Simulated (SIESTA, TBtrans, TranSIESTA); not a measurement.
# Green-function transport: 5 Os atoms in a W chain, part 6 of 6

Wanted: T(E) and the current-voltage curve of 5 Os atoms in a W chain. The current runs along the third cell vector; the first and last atoms are layers of the leads.

SIESTA 5.4.2, TranSIESTA 5.4.2 and TBtrans 5.4.2; PBEsol, numerical atomic orbitals (DZP), PseudoDojo norm-conserving files converted to PSML; Green functions with half-infinite leads (the session's first sound run).

So far, transmission at the Fermi level: step 4 (transmission at zero bias) 5.37; step 6 (bias -0.3 V) 5.34.

## Step 9: The junction at zero bias

This step: PBEsol, numerical atomic orbitals (DZP), SPMS norm-conserving files converted to PSML; open system by non-equilibrium Green functions (TranSIESTA 5.4.2).

System of this step: 5 Os atoms in a W chain. The cell holds 17 atoms: 12 W and 5 Os. Its edges and angles: a = 9.000 Å, b = 9.000 Å, c = 38.371 Å, α = 90.0°, β = 90.0°, γ = 90.0°. Regions: left electrode layer, 4 atoms (4 W); scattering region, 9 atoms (4 W and 5 Os); right electrode layer, 4 atoms (4 W). Vacuum lies along a and b. The structure's axis is c.

Changed here: eta 0.01 eV, files spms-pbe-1.0. The broadening keeps the self-energies finite; too much of it smears T(E).

DEV.fdf reads:

```
SystemLabel DEV
NumberOfAtoms 17
NumberOfSpecies 2
%block ChemicalSpeciesLabel
  1 74 W
  2 76 Os
%endblock ChemicalSpeciesLabel
LatticeConstant 1.0 Ang
%block LatticeVectors
  9.000000 0.000000 0.000000
  0.000000 9.000000 0.000000
  0.000000 0.000000 38.371200
%endblock LatticeVectors
AtomicCoordinatesFormat Ang
%block AtomicCoordinatesAndAtomicSpecies
  4.500000 4.500000 1.125000 1
  4.500000 4.500000 3.375000 1
  4.500000 4.500000 5.625000 1
  4.500000 4.500000 7.875000 1
  4.500000 4.500000 10.125000 1
  4.500000 4.500000 12.375000 1
  4.500000 4.500000 14.625600 2
  4.500000 4.500000 16.905600 2
  4.500000 4.500000 19.185600 2
  4.500000 4.500000 21.465600 2
  4.500000 4.500000 23.745600 2
  4.500000 4.500000 25.996200 1
  4.500000 4.500000 28.246200 1
  4.500000 4.500000 30.496200 1
  4.500000 4.500000 32.746200 1
  4.500000 4.500000 34.996200 1
  4.500000 4.500000 37.246200 1
%endblock AtomicCoordinatesAndAtomicSpecies
XC.Functional GGA
XC.Authors PBEsol
PAO.BasisSize DZP
PAO.EnergyShift 0.01 Ry
PAO.SplitNorm 0.15
Mesh.Cutoff 300 Ry
ElectronicTemperature 300 K
Spin non-polarized
MaxSCFIterations 200
SCF.MustConverge true
SCF.DM.Tolerance 0.002
SCF.H.Tolerance 0.03 eV
TS.SCF.DM.Tolerance 0.0001
TS.SCF.H.Tolerance 2.205e-04 Ry
SCF.Mixer.Method Pulay
SCF.Mixer.Weight 0.1
SCF.Mixer.History 10
WriteMullikenPop 1
%block kgrid.MonkhorstPack
  1 0 0 0.0
  0 1 0 0.0
  0 0 4 0.0
%endblock kgrid.MonkhorstPack
%block TS.Elecs
  Left
  Right
%endblock TS.Elecs
%block TS.Elec.Left
  HS ELEC.TSHS
  DM-init bulk
  chemical-potential Left
  semi-inf-direction -A3
  electrode-position 1
  bulk true
  Eta 0.01 eV
  Out-of-core true
  tbt.Out-of-core false
%endblock TS.Elec.Left
%block TS.Elec.Right
  HS ELEC.TSHS
  DM-init bulk
  chemical-potential Right
  semi-inf-direction +A3
  electrode-position end -1
  bulk true
  Eta 0.01 eV
  Out-of-core true
  tbt.Out-of-core false
%endblock TS.Elec.Right
%block TS.ChemPots
  Left
  Right
%endblock TS.ChemPots
%block TS.ChemPot.Left
  mu V/2
  contour.eq
    begin
      C-Left
      T-Left
    end
%endblock TS.ChemPot.Left
%block TS.Contour.C-Left
  part circle
  from -110.0 eV + V/2 to -10 kT + V/2
  points 40
  method g-legendre
%endblock TS.Contour.C-Left
%block TS.Contour.T-Left
  part tail
  from prev to inf
  points 10
  method g-fermi
%endblock TS.Contour.T-Left
%block TS.ChemPot.Right
  mu -V/2
  contour.eq
    begin
      C-Right
      T-Right
    end
%endblock TS.ChemPot.Right
%block TS.Contour.C-Right
  part circle
  from -110.0 eV - V/2 to -10 kT - V/2
  points 40
  method g-legendre
%endblock TS.Contour.C-Right
%block TS.Contour.T-Right
  part tail
  from prev to inf
  points 10
  method g-fermi
%endblock TS.Contour.T-Right
TS.Elecs.Neglect.Principal true
TS.Contours.Eq.Pole 2.5 eV
%block TS.Contours.nEq
  neq
%endblock TS.Contours.nEq
%block TS.Contour.nEq.neq
  part line
  from -|V|/2 - 5 kT to |V|/2 + 5 kT
  delta 0.02 eV
  method mid-rule
%endblock TS.Contour.nEq.neq
SaveElectrostaticPotential true
DM.UseSaveDM true
SolutionMethod transiesta
TS.Voltage 0 eV
TS.SCF.dQ.Converge false
TS.Contours.nEq.Eta 0.005 eV
```

On the command line:

```console
$ OMP_NUM_THREADS=1 mpirun -n 4 siesta DEV.fdf > main.v0.scf0.out
```

What it wrote:

```text
[set-up: chosen lines alone; mixer, timer, moment and ruler lines and repeats of a warning are left out throughout]
                           *  WELCOME TO SIESTA  *
reinit: Reading from file DEV.fdf
reinit: System Label: DEV
Semicore shell(s) with  8 electrons included in the valence for W
Semicore shell(s) with  8 electrons included in the valence for Os
# WARNING: This information might be incomplete!
siesta: System type = chain
initatomlists: Number of atoms, orbitals, and projectors:     17   323   544
redata: Spin configuration                          = none
redata: Mesh Cutoff                                 =   300.0000 Ry
redata: Max. number of SCF Iter                     =      200
Total number of electrons:   248.000000
siesta: k-grid: Number of k-points = 3
ts: Voltage                                         =    0.0000 Volts
ts: Electronic temperature                          =  300.000000 K
ts: Solution method                                 =    BTD
ts:           >> Electrodes <<
ts: >> Left
ts:   Semi-infinite direction for electrode         = negative wrt. E3
ts:   Chemical shift                                =    0.000000 eV
ts:   Electronic temperature                        =  300.000000 K
ts:   Bulk H, S in electrode region                 =    T
ts: >> Right
ts:   Semi-infinite direction for electrode         = positive wrt. E3
ts:   Chemical shift                                =    0.000000 eV
ts:   Electronic temperature                        =  300.000000 K
ts:   Bulk H, S in electrode region                 =    T
ts:            >> Residual contour <<
ts:    Number of poles                              =   16
ts:          >> Equilibrium contour <<
 Left principal cell is perfect!
 Right principal cell is perfect!
Attempting to read DM, EDM from TSDE file... Failed...
Attempting to read DM from file... Failed...
transiesta: Initialization run using siesta
InitMesh: MESH = 96 x 96 x 400 = 3686400
InitMesh: Mesh cutoff (required, used) =   300.000   300.339 Ry
[...]
iscf     Eharris(eV)        E_KS(eV)     FreeEng(eV)     dDmax    Ef(eV) dHmax(eV)
   scf:    1   -37839.710647   -37936.287884   -37936.375823  2.187928  2.291679 91.690031
   scf:    2   -28577.115374   -35262.359666   -35262.510339  2.156627 -0.388955314.742197
   scf:    3   -36877.160505   -37969.557384   -37969.650383  2.397493  1.570303 76.301365
   scf:    4   -37944.584412   -37969.398241   -37969.475271  0.423652  1.387384 79.909118
   scf:    5   -37660.589765   -38020.066841   -38020.170167  1.229278 -1.497727 64.634386
   scf:    6   -38111.891348   -38144.261874   -38144.320837  0.777088 -1.785191 13.691325
   scf:    7   -38151.495969   -38150.395260   -38150.478596  0.203702 -2.289719  4.324102
   scf:    8   -38146.032391   -38149.726183   -38149.812741  0.094772 -2.319221  6.839923
   scf:    9   -38146.573210   -38150.225164   -38150.307247  0.154203 -2.373415  7.178496
   scf:   10   -38148.092799   -38149.589818   -38149.661033  0.085644 -2.404920  7.031572
   scf:   11   -38134.564880   -38146.548100   -38146.619549  0.190393 -2.466352 16.281669
   scf:   12   -38143.657286   -38145.211120   -38145.284036  0.029746 -2.466529 18.423335
   scf:   13   -38152.835694   -38151.151947   -38151.219005  0.167455 -2.439717  3.431755
   scf:   14   -38151.358947   -38151.364429   -38151.430259  0.057543 -2.434740  0.295777
   scf:   15   -38151.362062   -38151.365640   -38151.431622  0.005419 -2.440236  0.171662
   scf:   16   -38151.358183   -38151.365192   -38151.431316  0.007894 -2.441560  0.347481
   scf:   17   -38151.368562   -38151.367678   -38151.433640  0.005835 -2.439208  0.228360
   scf:   18   -38151.371382   -38151.369888   -38151.435580  0.004397 -2.439637  0.094486
   scf:   19   -38151.370368   -38151.370241   -38151.435886  0.001504 -2.440170  0.076873
   scf:   20   -38151.370475   -38151.370469   -38151.436054  0.002524 -2.442462  0.078888
   scf:   21   -38151.370519   -38151.370514   -38151.436097  0.000709 -2.445120  0.063126
   scf:   22   -38151.370721   -38151.370637   -38151.436167  0.000624 -2.448450  0.042796
   scf:   23   -38151.370792   -38151.370732   -38151.436239  0.000605 -2.449942  0.011281
SCF Convergence by DM+H criterion
max |DM_out - DM_in|         :     0.0006054291
max |H_out - H_in|      (eV) :     0.0112807004
SCF cycle converged after 23 iterations
[...]
*  WELCOME TO TRANSIESTA  *
[...]
transiesta: Initializing bulk DM in electrodes.
[...]
transiesta: Charge distribution, target =    248.00000
Total charge                  [Q]  :    248.00794
Device                        [D]  :    134.96674
Left                          [E1] :    54.94609
Left                 / device [C1] :     1.04755
Right                         [E2] :    54.94609
Right                / device [C2] :     1.04756
Other                         [O]  :      1.05391
Excess charge                [dQ]  :  7.93558E-03
ts-q:         D        E1        C1        E2        C2         dQ
[... further lines left out ...]
ts-q:   134.976    54.946     1.046    54.946     1.046  0.141E-01
ts-scf:    5   -40179.901340   -40179.761183   -40179.761183  0.011255 -2.449942  0.265378
ts-q:   134.974    54.946     1.046    54.946     1.046  0.115E-01
ts-scf:    6   -40179.688394   -40179.726463   -40179.726463  0.006387 -2.449942  0.139557
ts-q:   134.969    54.946     1.045    54.946     1.045  0.475E-02
ts-scf:    7   -40179.497071   -40179.612448   -40179.612448  0.001497 -2.449942  0.038388
ts-q:   134.969    54.946     1.045    54.946     1.045  0.410E-02
ts-scf:    8   -40179.556243   -40179.584413   -40179.584413  0.000738 -2.449942  0.055986
ts-q:   134.968    54.946     1.045    54.946     1.044  0.292E-02
ts-scf:    9   -40179.518158   -40179.551422   -40179.551422  0.003786 -2.449942  0.008742
ts-q:   134.967    54.946     1.044    54.946     1.044  0.181E-02
ts-scf:   10   -40179.464357   -40179.507994   -40179.507994  0.001881 -2.449942  0.007573
ts-q:   134.967    54.946     1.044    54.946     1.044  0.168E-02
ts-scf:   11   -40179.501720   -40179.504870   -40179.504870  0.000291 -2.449942  0.009753
ts-q:   134.967    54.946     1.044    54.946     1.044  0.166E-02
ts-scf:   12   -40179.512213   -40179.508543   -40179.508543  0.000200 -2.449942  0.010431
ts-q:   134.967    54.946     1.044    54.946     1.044  0.203E-02
ts-scf:   13   -40179.552250   -40179.530366   -40179.530366  0.001257 -2.449942  0.006837
ts-q:   134.967    54.946     1.044    54.946     1.044  0.216E-02
ts-scf:   14   -40179.546569   -40179.538456   -40179.538456  0.000744 -2.449942  0.001083
ts-q:   134.967    54.946     1.044    54.946     1.044  0.208E-02
ts-scf:   15   -40179.531769   -40179.535121   -40179.535121  0.000243 -2.449942  0.001458
ts-q:   134.967    54.946     1.044    54.946     1.044  0.213E-02
ts-scf:   16   -40179.534559   -40179.534835   -40179.534835  0.000023 -2.449942  0.000704
SCF Convergence by DM+H criterion
max |DM_out - DM_in|         :     0.0000231850
max |H_out - H_in|      (eV) :     0.0007035272
     Q(TS) - Q(dev)          :     0.0021285798
SCF cycle converged after 16 iterations
[...]
siesta: E_KS(eV) =           -38151.3773
[...]
Max    1.309389    constrained
[...]
Max    1.309389    constrained
[...]
transiesta: Charge distribution, target =    248.00000
Total charge                  [Q]  :    248.00213
Device                        [D]  :    134.96737
Left                          [E1] :    54.94609
Left                 / device [C1] :     1.04433
Right                         [E2] :    54.94609
Right                / device [C2] :     1.04434
Other                         [O]  :      1.05391
Excess charge                [dQ]  :  2.12858E-03
[...]
siesta: Final energy (eV):
siesta:  Band Struct. =   -7514.531783
siesta:       Kinetic =   10390.112951
siesta:       Hartree =   28030.022953
siesta:         Edftu =       0.000000
siesta:       Eso     =       0.000000
siesta:    Ext. field =       0.000000
siesta:         Exch. =   -7264.766773
siesta:         Corr. =    -544.485348
siesta:     Bulk bias =       0.000000
siesta:   Exch.-corr. =   -7809.252121
siesta:  Ion-electron =  -68342.095997
siesta:       Ion-ion =    -420.165075
siesta:       Ekinion =       0.000000
siesta: D3 dispersion =       0.000000
siesta:         Total =  -38151.377288
ts:         E-dN  =       0.000000
ts:     Band Stru =   -4168.515004
ts:       Kinetic =    5927.499968
ts:      Ion-elec =  -65907.640561
ts:         Total =  -40179.534835
siesta:         Fermi =      -2.449942
siesta: Atomic forces (eV/Ang):
siesta:      1    0.000000   -0.000000   -0.001537
siesta:      2   -0.000000   -0.000000   -0.003640
siesta:      3   -0.000000    0.000000   -0.030006
siesta:      4   -0.000000    0.000000   -0.319370
siesta:      5    0.000000    0.000000    0.340797
siesta:      6    0.000000   -0.000000    0.659048
siesta:      7    0.000000   -0.000000   -0.599732
siesta:      8    0.000000    0.000000    1.309345
siesta:      9   -0.000000   -0.000000   -0.000026
siesta:     10   -0.000000    0.000000   -1.309389
siesta:     11   -0.000000    0.000000    0.599591
siesta:     12   -0.000000    0.000000   -0.659153
siesta:     13    0.000000   -0.000000   -0.340756
siesta:     14    0.000000    0.000000    0.319464
siesta:     15   -0.000000   -0.000000    0.030073
siesta:     16   -0.000000    0.000000    0.003699
siesta:     17   -0.000000   -0.000000    0.001594
siesta: ----------------------------------------
siesta:    Tot   -0.000000   -0.000000    0.000001
[...]
WARNING: BASIS_ENTHALPY and BASIS_HARRIS_ENTHALPY files are deprecated. They will be removed in future releases.
[...]
Mulliken Atomic Populations:
Atom #   charge [q] valence [e]  Species
     1     0.000000   14.000000  W
     2     0.000000   14.000000  W
     3     0.000087   13.999913  W
     4     0.004700   13.995300  W
     5    -0.012016   14.012016  W
     6    -0.028239   14.028239  W
     7     0.039566   15.960434  Os
     8    -0.011696   16.011696  Os
     9     0.013088   15.986912  Os
    10    -0.011695   16.011695  Os
    11     0.039570   15.960430  Os
    12    -0.028253   14.028253  W
    13    -0.012027   14.012027  W
    14     0.004699   13.995301  W
    15     0.000087   13.999913  W
    16    -0.000000   14.000000  W
    17    -0.000000   14.000000  W
--------------------
 Total    -0.002129
[...]
dhscf: Vacuum level (max, mean) =    0.266586    0.157920 eV
[...]
Job completed
Job completed
```

Run time: 36 s. Hardware: 4 MPI ranks of Arm Neoverse V1, shared host; peak memory 1.1 GiB.

The run finished with changed settings (eta = 0.01 and pseudo = "spms-pbe-1.0"); it serves as a test.

The two runs compared:

| quantity | this run | sound run | difference |
| --- | --- | --- | --- |
| excess charge of the open region (e) | 0.00213 | 0.0245 | -0.0224 |

The two runs differ clearly in the excess charge of the open region: 0.00213 e against 0.0245 e.

## Step 10: Transmission at zero bias

This step: PBEsol, numerical atomic orbitals (DZP), SPMS norm-conserving files converted to PSML; open system by non-equilibrium Green functions (TBtrans 5.4.2).

TBT.fdf reads:

```
TS.Voltage 0 eV
%block TBT.k
  1 0 0 0.0
  0 1 0 0.0
  0 0 1 0.0
%endblock TBT.k
%block TBT.Contour.line
  from -2.0125 eV to 2.0125 eV
  delta 0.025 eV
  method mid-rule
%endblock TBT.Contour.line
TBT.T.Bulk true
TBT.DOS.Gf true
TBT.T.Eig 3
TBT.Elecs.Eta 0.01 eV
TBT.DOS.A true
TBT.Current.Orb true
%include DEV.fdf
```

On the command line:

```console
$ OMP_NUM_THREADS=1 mpirun -n 4 tbtrans TBT.fdf > main.v0.tbt0.out
```

What it wrote:

```text
[set-up: chosen lines alone; mixer, timer, moment and ruler lines and repeats of a warning are left out throughout]
                           *  WELCOME TO TBtrans  *
reinit: Reading from file TBT.fdf
reinit: System Label: DEV
tbt: Number of transport k-points = 1
tbt: Electronic temperature (reference)             =  300.0000 K
tbt: No applied bias
tbt:           >> Electrodes <<
tbt: >> Left
tbt:   Chemical shift                               =    0.000000 eV
tbt:   Electronic temperature                       =  300.000000 K
tbt:   Electrode self-energy imaginary Eta          =  0.1000E-01 eV
tbt: >> Right
tbt:   Chemical shift                               =    0.000000 eV
tbt:   Electronic temperature                       =  300.000000 K
tbt:   Electrode self-energy imaginary Eta          =  0.1000E-01 eV
ts:              >> TBtrans contour <<
 Left principal cell is perfect!
 Right principal cell is perfect!
Region (9): [A]-device
  [ 5 -- 13 ]
  [ 1 -- 4 ]
  [ 5 -- 6 ]
  [ 14 -- 17 ]
  [ 12 -- 13 ]
Region (5): [TRI] device region
tbt: [memory] sum of electrode and sparse: 1.467 MB
tbt: Estimated file size of DEV.TBT.nc: 9.013 MB
[...]
Currents (ensure entire Fermi function window):
Left -> Right, V [V] / I [A]:  0.00000     V /  0.00000     A
Left -> Right, V [V] / P [W]:  0.00000     V /  0.00000     W
```

Elapsed: 2.5 s, on 4 MPI ranks; peak memory 0.2 GiB.

The run finished with changed settings (eta = 0.01 and pseudo = "spms-pbe-1.0"); it serves as a test.

Side by side:

| quantity | this run | sound run | difference |
| --- | --- | --- | --- |
| transmission at the Fermi level | 5.4812 | 5.3733 | 0.108 |
| open channels of the lead | 5.7808 | 5.9976 | -0.217 |
| conductance (G₀) | 5.5010 | 5.4013 | 0.0997 |
| thermopower (μV/K) | -1.6949 | 1.1408 | -2.84 |

The thermopower changes sign: -1.69 μV/K against 1.14 μV/K.

## Step 11: The I-V curve

This step: PBEsol, numerical atomic orbitals (DZP), SPMS norm-conserving files converted to PSML; open system by non-equilibrium Green functions (SIESTA post-processed).

The currents of all voltages are gathered, beside the estimate that a fixed zero-bias T(E) would give.

The run finished with changed settings (eta = 0.01 and pseudo = "spms-pbe-1.0"); it serves as a test.

## Step 12: Summary of results

```yaml
conductance_first_run: 5.40 G₀
```

**Reading.** The zero-bias conductance is 5.40 G0; for this first case no current-voltage curve was obtained, because fewer than two biased runs ended. The junction passes 90 % of what the lead's channels allow, close to ballistic. The geometry stands as built, unrelaxed; at zero bias the first case bears forces up to 1.3 eV/Å on atoms away from the electrode layers. No spin polarisation was allowed, although thin structures of Os and W can carry moments. The leads are evenly spaced chains of single atoms, an idealisation: real ones can dimerise or buckle, and some carry moments. Spin-orbit coupling is left out. Of the session's 14 records, 4 are not shown: repeated electrode runs and relaxations, cycles of the same form as earlier ones, some side tests of settings, or summaries that rest on unsound runs.

[Logs are printed without paths, hosts, clocks, repeated set-up lines and the standing remarks that a program may print on its own settings, such as how far it seeks lower states.]

[Hosts, paths, dates, database ids (printed as entryN), source tags and the programs' standing remarks are cut or masked in the printed files.]

[The hand estimate by Mott's formula is printed only where it lies within 25 % of the full integral.]
